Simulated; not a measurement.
# Ni(100) film of 3 layers: electron–phonon coupling and resistivity

How good a conductor is Ni(100) film of 3 layers when only phonons scatter, and how much computing does the answer need?

Program: an electronic-structure code. Level of theory: DFT PBE, scalar-relativistic, plane waves, PAW; PAW set soft_1. Results are calculated unless marked as measured.

Most raw output is cut from this account.

## 1. Set-up

The cell holds 3 atoms: 3 Ni. Its edges and angles: a = 2.489 Å, b = 2.489 Å, c = 14.520 Å, α = 90.0°, β = 90.0°, γ = 90.0°. It derives from Ni. Vacuum lies along c.

## 2. Relaxation

The structure is brought to rest under this functional.

Contents of input.yaml:

```yaml
crystal:
  lattice:
    - [2.48902, 0.0, 0.0]
    - [0.0, 2.48902, 0.0]
    - [0.0, 0.0, 14.52]
  atoms:
    - { symbol: Ni, position: [0.0, 0.0, 0.37878788], spin: 0.88 }
    - { symbol: Ni, position: [0.5, 0.5, 0.5], spin: 0.82 }
    - { symbol: Ni, position: [0.0, 0.0, 0.62121212], spin: 0.88 }
  periodic: [true, true, false]
kpoints:
  mp_grid: { grid: [12, 12, 1] }
hamiltonian:
  xc: pbe
  pseudopotentials: { kind: paw, paw: { folder: soft_1 } }
scf:
  occupations: { method: gaussian, width: 0.1 }
output:
  forces: true
  stress: true
  eigenvalues: true
  populations: true
  write_density: true
  write_potential: true
  elf: true
  volumetric_format: npy
magnetization:
  spin_polarized: true
relax:
  adjacent_minimum: "off"
  f_tol: 0.005
  max_steps: 80
  cell: { stress_2d_tol: 0.02 }
```

On the command line:

```
$ dft run input.yaml --threads 8 --pin off --max-ram 20480MiB --backend cpu --events-out ev --progress --plain --runs-dir out
```

Elapsed: 68 s, on 8 threads of Arm Neoverse N1, shared host; peak memory 0.85 GiB.

Step by step:

```
step  energy less that of the first step (eV)  largest force component (eV/Å)  volume (Å³)
   1                                   0.0000                          0.3181       191.06
   2                                  -0.0408                          0.1383       187.05
   3                                  -0.0617                          0.0672       180.38
   4                                  -0.0624                          0.0174       180.36
   5                                  -0.0624                          0.0010       180.42
  6*                                  -0.0608                          0.0007       180.42
   7                                  -0.0608                          0.0000       180.49
  8*                                  -0.0608                          0.0000       180.49
```

Relaxation steps marked * repeat the geometry before them on a plane-wave basis chosen anew for their cell, so energy and pressure can jump there.

Forces are held to the 16 operations that the run works with; a distortion that breaks them can't arise in this run.

```
cell as run  before  after  change
      a (Å)   2.489  2.419  -2.8 %
      b (Å)   2.489  2.419  -2.8 %
```

The relaxed structure:

```
Ni
1.0
     2.41918    0.00000    0.00000
     0.00000    2.41918    0.00000
     0.00000    0.00000   30.84000
Ni
3
Direct
  0.00000 0.00000 0.17804
  0.50000 0.50000 0.23541
  0.00000 0.00000 0.29277
```

Numbers from this step:

```yaml
magnetization: 2.106 μB
absolute_magnetization: 2.367 μB
site_moments: 0.7680, 0.6802, 0.7680 μB
metallic_on_mesh: yes
gap_on_the_k_mesh: 0 eV
```

Spin density in the ca plane at fractional y = 0.000, with atoms of Ni within 0.2 Å of it.

Values in e/Å³, 5 rows by 16 columns, each cell a mean:
```
0.0 0.0 0.0 0.0 0.0 0.7 0.0 0.0 0.2 0.6 0.0 0.0 0.0 0.0 0.0 0.0
0.0 0.0 0.0 0.0 0.0 0.0 0.0 0.0 0.0 0.0 0.0 0.0 0.0 0.0 0.0 0.0
0.0 0.0 0.0 0.0 0.0 0.0 0.0 0.0 0.0 0.0 0.0 0.0 0.0 0.0 0.0 0.0
0.0 0.0 0.0 0.0 0.0 0.2 0.0 0.0 0.0 0.1 0.0 0.0 0.0 0.0 0.0 0.0
0.0 0.0 0.0 0.0 0.0 1.3 0.1 0.0 0.3 1.1 0.0 0.0 0.0 0.0 0.0 0.0
```
Columns run along c (16.0 Å, from fractional 0.00 to 0.52 of the cell), rows up along a (2.4 Å). Atoms in or near the plane, at fractional coordinates: Ni at (0.18, 0.00), Ni at (0.29, 0.00).

Valence density in the ca plane at fractional y = 0.000, with atoms of Ni within 0.2 Å of it. It is the smooth field of the valence electrons, not physical close to the nuclei.

Values in e/Å³, 5 rows by 16 columns, each cell a mean:
```
 0  0  0  0  0 15  1  0  4 12  0  0  0  0  0  0
 0  0  0  0  0  1  0  0  1  1  0  0  0  0  0  0
 0  0  0  0  0  0  0  0  0  0  0  0  0  0  0  0
 0  0  0  0  0  3  1  0  1  3  0  0  0  0  0  0
 0  0  0  0  0 26  2  0  7 22  0  0  0  0  0  0
```
Columns run along c (16.0 Å, from fractional 0.00 to 0.52 of the cell), rows up along a (2.4 Å). Atoms in or near the plane, at fractional coordinates: Ni at (0.18, 0.00), Ni at (0.29, 0.00).

Electrostatic potential energy in the ca plane at fractional y = 0.000, with atoms of Ni within 0.2 Å of it. With pseudopotentials it is smooth inside the atoms' cores, unlike the true potential.

Ten even steps from '0' (-28 eV) to '9' (0 eV), each cell a mean:
```
99999999999971483178986068228999999999999999
99999999999983010488887201058999999999999999
99999999999987424788788632589999999999999999
99999999999998777887778877789999999999999999
99999999999998656887788755689999999999999999
99999999999985000588887400168999999999999999
99999999999971262278886035138999999999999999
99999999999961696178985189428999999999999999
```
Columns run along c (16.0 Å, from fractional 0.00 to 0.52 of the cell; values clipped at the 3rd and 97th percentile), rows up along a (2.4 Å). Atoms in or near the plane, at fractional coordinates: Ni at (0.18, 0.00), Ni at (0.29, 0.00).

The relaxation ends with a largest force component of 4.7e-5 eV/Å.

## 3. Tight relaxation

No force is left; the cell is relaxed once more with another smearing and tight thresholds.

input.yaml, the sections that differ from step 2:

```yaml
crystal:
  lattice:
    - [2.4191829401, 0.0, 0.0]
    - [0.0, 2.4191829401, 0.0]
    - [0.0, 0.0, 30.8399999296]
  atoms:
    - { symbol: Ni, position: [0.0, 0.0, 0.1780422878], spin: 0.84 }
    - { symbol: Ni, position: [0.5, 0.5, 0.2354085608], spin: 0.75 }
    - { symbol: Ni, position: [0.0, 0.0, 0.2927748339], spin: 0.84 }
  periodic: [true, true, false]
scf:
  occupations: { method: gaussian, width: 0.15 }
relax:
  adjacent_minimum: "off"
  f_tol: 0.001
  max_steps: 60
  cell: { stress_2d_tol: 0.002 }
# kpoints, hamiltonian, output, magnetization: as in step 2
```

It took 42 s on 8 threads; peak memory 0.85 GiB; 5.1 min of CPU time.

Little changed from the start: no atom moved by 0.005 Å and no cell edge by 0.1 %.

Numbers from this step:

| Quantity | Value |
| --- | --- |
| magnetization | 2.096 μB |
| absolute magnetization | 2.357 μB |
| site moments | 0.7638, 0.6783, 0.7638 μB |

Spin density in the ca plane at fractional y = 1.000, with atoms of Ni within 0.2 Å of it.

Ten even steps from '0' (0.0 e/Å³) to '9' (2.7 e/Å³), each cell a mean:
```
00000000000000262000000035100000000000000000
00000000000000010000000001000000000000000000
00000000000000000000000000000000000000000000
00000000000000000000000000000000000000000000
00000000000000000000000000000000000000000000
00000000000000000000000000000000000000000000
00000000000000131000000023100000000000000000
00000000000000393000000059200000000000000000
```
Columns run along c (16.0 Å, from fractional 0.00 to 0.52 of the cell), rows up along a (2.4 Å). Atoms in or near the plane, at fractional coordinates: Ni at (0.18, 0.00), Ni at (0.29, 0.00).

ELF in the ca plane at fractional y = 1.000, with atoms of Ni within 0.2 Å of it. It is the smooth field of the valence electrons, not physical close to the nuclei.

Ten even steps from '0' (0.00) to '9' (0.97), each cell a mean:
```
00000000000112695222221278411100000000000000
00000000000111342122222234211100000000000000
00000000001111111222222211111100000000000000
00000000001222222332223222222100000000000000
00000000001122212232223212222100000000000000
00000000001111222122222122211100000000000000
00000000000112574222221257311100000000000000
00000000000112797222221389621100000000000000
```
Columns run along c (16.0 Å, from fractional 0.00 to 0.52 of the cell), rows up along a (2.4 Å). Atoms in or near the plane, at fractional coordinates: Ni at (0.18, 0.00), Ni at (0.29, 0.00).

ELF of down spins in the ca plane at fractional y = 1.000, with atoms of Ni within 0.2 Å of it. It is the smooth field of the valence electrons, not physical close to the nuclei.

Ten even steps from '0' (0.00) to '9' (0.97), each cell a mean:
```
00000000000112695222221278411100000000000000
00000000000111342122222134211100000000000000
00000000001121111232233211122110000000000000
00000000001233222332233322332110000000000000
00000000001222222232233222222110000000000000
00000000001111221122232122111100000000000000
00000000000112574222222267411100000000000000
00000000000112797222221389611000000000000000
```
Columns run along c (16.0 Å, from fractional 0.00 to 0.52 of the cell), rows up along a (2.4 Å). Atoms in or near the plane, at fractional coordinates: Ni at (0.18, 0.00), Ni at (0.29, 0.00).

## 4. Phonons by linear response: q 2×2×1, k 6×6×1

Before any scattering is computed, the phonons show whether the structure is a minimum.

input.yaml, the sections that differ from step 3:

```yaml
crystal:
  lattice:
    - [2.4198346145, 0.0, 0.0]
    - [0.0, 2.4198346145, 0.0]
    - [0.0, 0.0, 30.8399999296]
  atoms:
    - { symbol: Ni, position: [0.0, 0.0, 0.1780481476], spin: 0.84 }
    - { symbol: Ni, position: [0.5, 0.5, 0.2354085608], spin: 0.75 }
    - { symbol: Ni, position: [0.0, 0.0, 0.2927689741], spin: 0.84 }
  periodic: [true, true, false]
kpoints:
  mp_grid: { grid: [6, 6, 1] }
output:
  eigenvalues: true
  populations: true
phonons:
  method: dfpt
  qmesh: [2, 2, 1]
  temperatures: { t_max: 1000, t_step: 50 }
  qpath:
    path: [[0.0, 0.0, 0.0], [0.0, 0.5, 0.0], [0.5, 0.5, 0.0], [0.0, 0.0, 0.0]]
    npoints: 10
# hamiltonian, scf, magnetization: as in step 3
# relax: removed
```

Elapsed: 3.9 min, on 8 threads; peak memory 2.4 GiB.

This step gave:

- magnetization: 1.932 μB
- absolute magnetization: 2.243 μB
- site moments: 0.6991, 0.6731, 0.6991 μB
- zero point energy: 0.1014 eV/cell
- share of imaginary modes in the plain interpolation between solved wavevectors: 0
- highest frequency, solved or plainly interpolated: 307.7 cm⁻¹

Solved on the 2×2×1 mesh alone; all other wavevectors are interpolated. Phonon branches along the path, in cm⁻¹:

```
  point  branch 1  branch 2  branch 3  branch 4  branch 5  branch 6  branch 7  branch 8  branch 9
      Γ         0         0         0       112       112       168       192       192       254
halfway        49        82        98       136       173       178       184       253       260
      X        83        89       141       143       157       168       242       273       308
halfway       157       172       172       173       177       205       249       258       294
      M       176       183       198       222       222       231       231       282       282
halfway       110       143       158       173       180       183       244       244       246
      Γ         0         0         0       112       112       168       192       192       254
```

Lowest modes at the softest wavevector of the mesh. Modes at q = (0.500, 0.000, 0.000):

```
mode  frequency (cm⁻¹)
   1              83.0
   2              88.6
   3             140.6
   4             142.6
   5             156.8
   6             168.4
```

Displacements in mode 1 (83.0 cm⁻¹), the largest set to 1, in the home cell:
```
Ni1  0.00  1.00  0.00
Ni2  0.00  0.00  0.00
Ni3  0.00 -1.00  0.00
```

Displacements in mode 2 (88.6 cm⁻¹), the largest set to 1, in the home cell:
```
Ni1 0.00 1.00 0.00
Ni2 0.00 0.00 0.00
Ni3 0.00 1.00 0.00
```

Among the solved wavevectors the lowest mode, translations apart, is 83 cm⁻¹, so these are real on this k mesh.

## 5. Resistivity: q 2×2×1, k 6×6×1, scattering 12×12×1

A first run on coarse meshes.

Edit input.yaml of step 4 so:

```diff
@@ -29 +29,5 @@
     npoints: 10
+  electrical_resistivity:
+    mesh: [12, 12, 1]
+    temperatures: [20.0, 50.0, 77.0, 100.0, 150.0, 200.0, 300.0, 400.0, 600.0, 800.0]
+  electron_occupations: "off"
```

Elapsed: 5.1 min, on 8 threads; peak memory 2.5 GiB; 35 min of CPU time.

Numbers from this step:

* cell height: 30.84 Å
* sheet resistance 300K: 42.25 Ω/square, mean in the plane
* resistivity at 300 K: 13.03 μΩ cm, mean of the axes, of the whole cell with its vacuum
* coupling constant λ, spin up: 0.07389
* coupling constant λ, spin down: 0.3306
* log mean phonon energy ħω_log, spin up: 16.65 meV
* log mean phonon energy ħω_log, spin down: 17.95 meV
* density of states at the Fermi level, spin up: 0.55 states/eV a spin and cell
* density of states at the Fermi level, spin down: 3.795 states/eV a spin and cell
* transport coupling constant λ_tr, spin up: 0.06742, 0.06742, 0 (xx, yy, zz)
* transport coupling constant λ_tr, spin down: 0.4314, 0.4314, 0 (xx, yy, zz)
* Drude plasma energy, spin up: 2.321, 2.321, 0 eV (xx, yy, zz)
* Drude plasma energy, spin down: 1.974, 1.974, 0 eV (xx, yy, zz)

Some points of the scattering mesh along the symmetry lines, up to three branches each (those of largest λ), at most 39 rows; the frequencies are those of the scattering step, which can differ from the solved and plainly interpolated ones; single rows converge slowly. Mode couplings:

```
    q1      q2  q3  branch  ħω (meV)     λ_q  half width (meV)
     0  0.3333   0       1      8.21  0.0872            0.0402
     0  0.3333   0       2     11.28  0.0435            0.0378
     0  0.3333   0       7     26.49  0.0376              0.18
0.0833     0.5   0       1     12.39  0.0718            0.0752
0.0833     0.5   0       3     18.02  0.0607             0.135
0.0833     0.5   0       4     18.85  0.0452              0.11
0.4167     0.5   0       1      21.8  0.0539             0.175
0.4167     0.5   0       2     22.19   0.068             0.228
0.4167     0.5   0       3     23.84  0.0777             0.302
0.3333  0.3333   0       1     18.45  0.0425            0.0987
0.3333  0.3333   0       2      19.8  0.0475             0.127
0.3333  0.3333   0       3     22.62  0.0513             0.179
```

Some states were left unconverged by the eigensolver. By its own test the run is not converged in the mesh. λ = 0.298 and 42.2 Ω per square at 300 K. The run's own test puts 59 % between its two finest meshes on the component of the resistivity at 300 K that moves most, so it is not converged. By the run's own test λ of one spin channel moves by 8 % between its two finest scattering meshes.

(Continued in part 2 of 2.)

[Logs are printed without paths, hosts, clocks, repeated set-up lines and the standing remarks that a program may print on its own settings, such as how far it seeks lower states.]

[Hosts, paths, dates, database ids (printed as entryN), source tags and the programs' standing remarks are cut or masked in the printed files.]
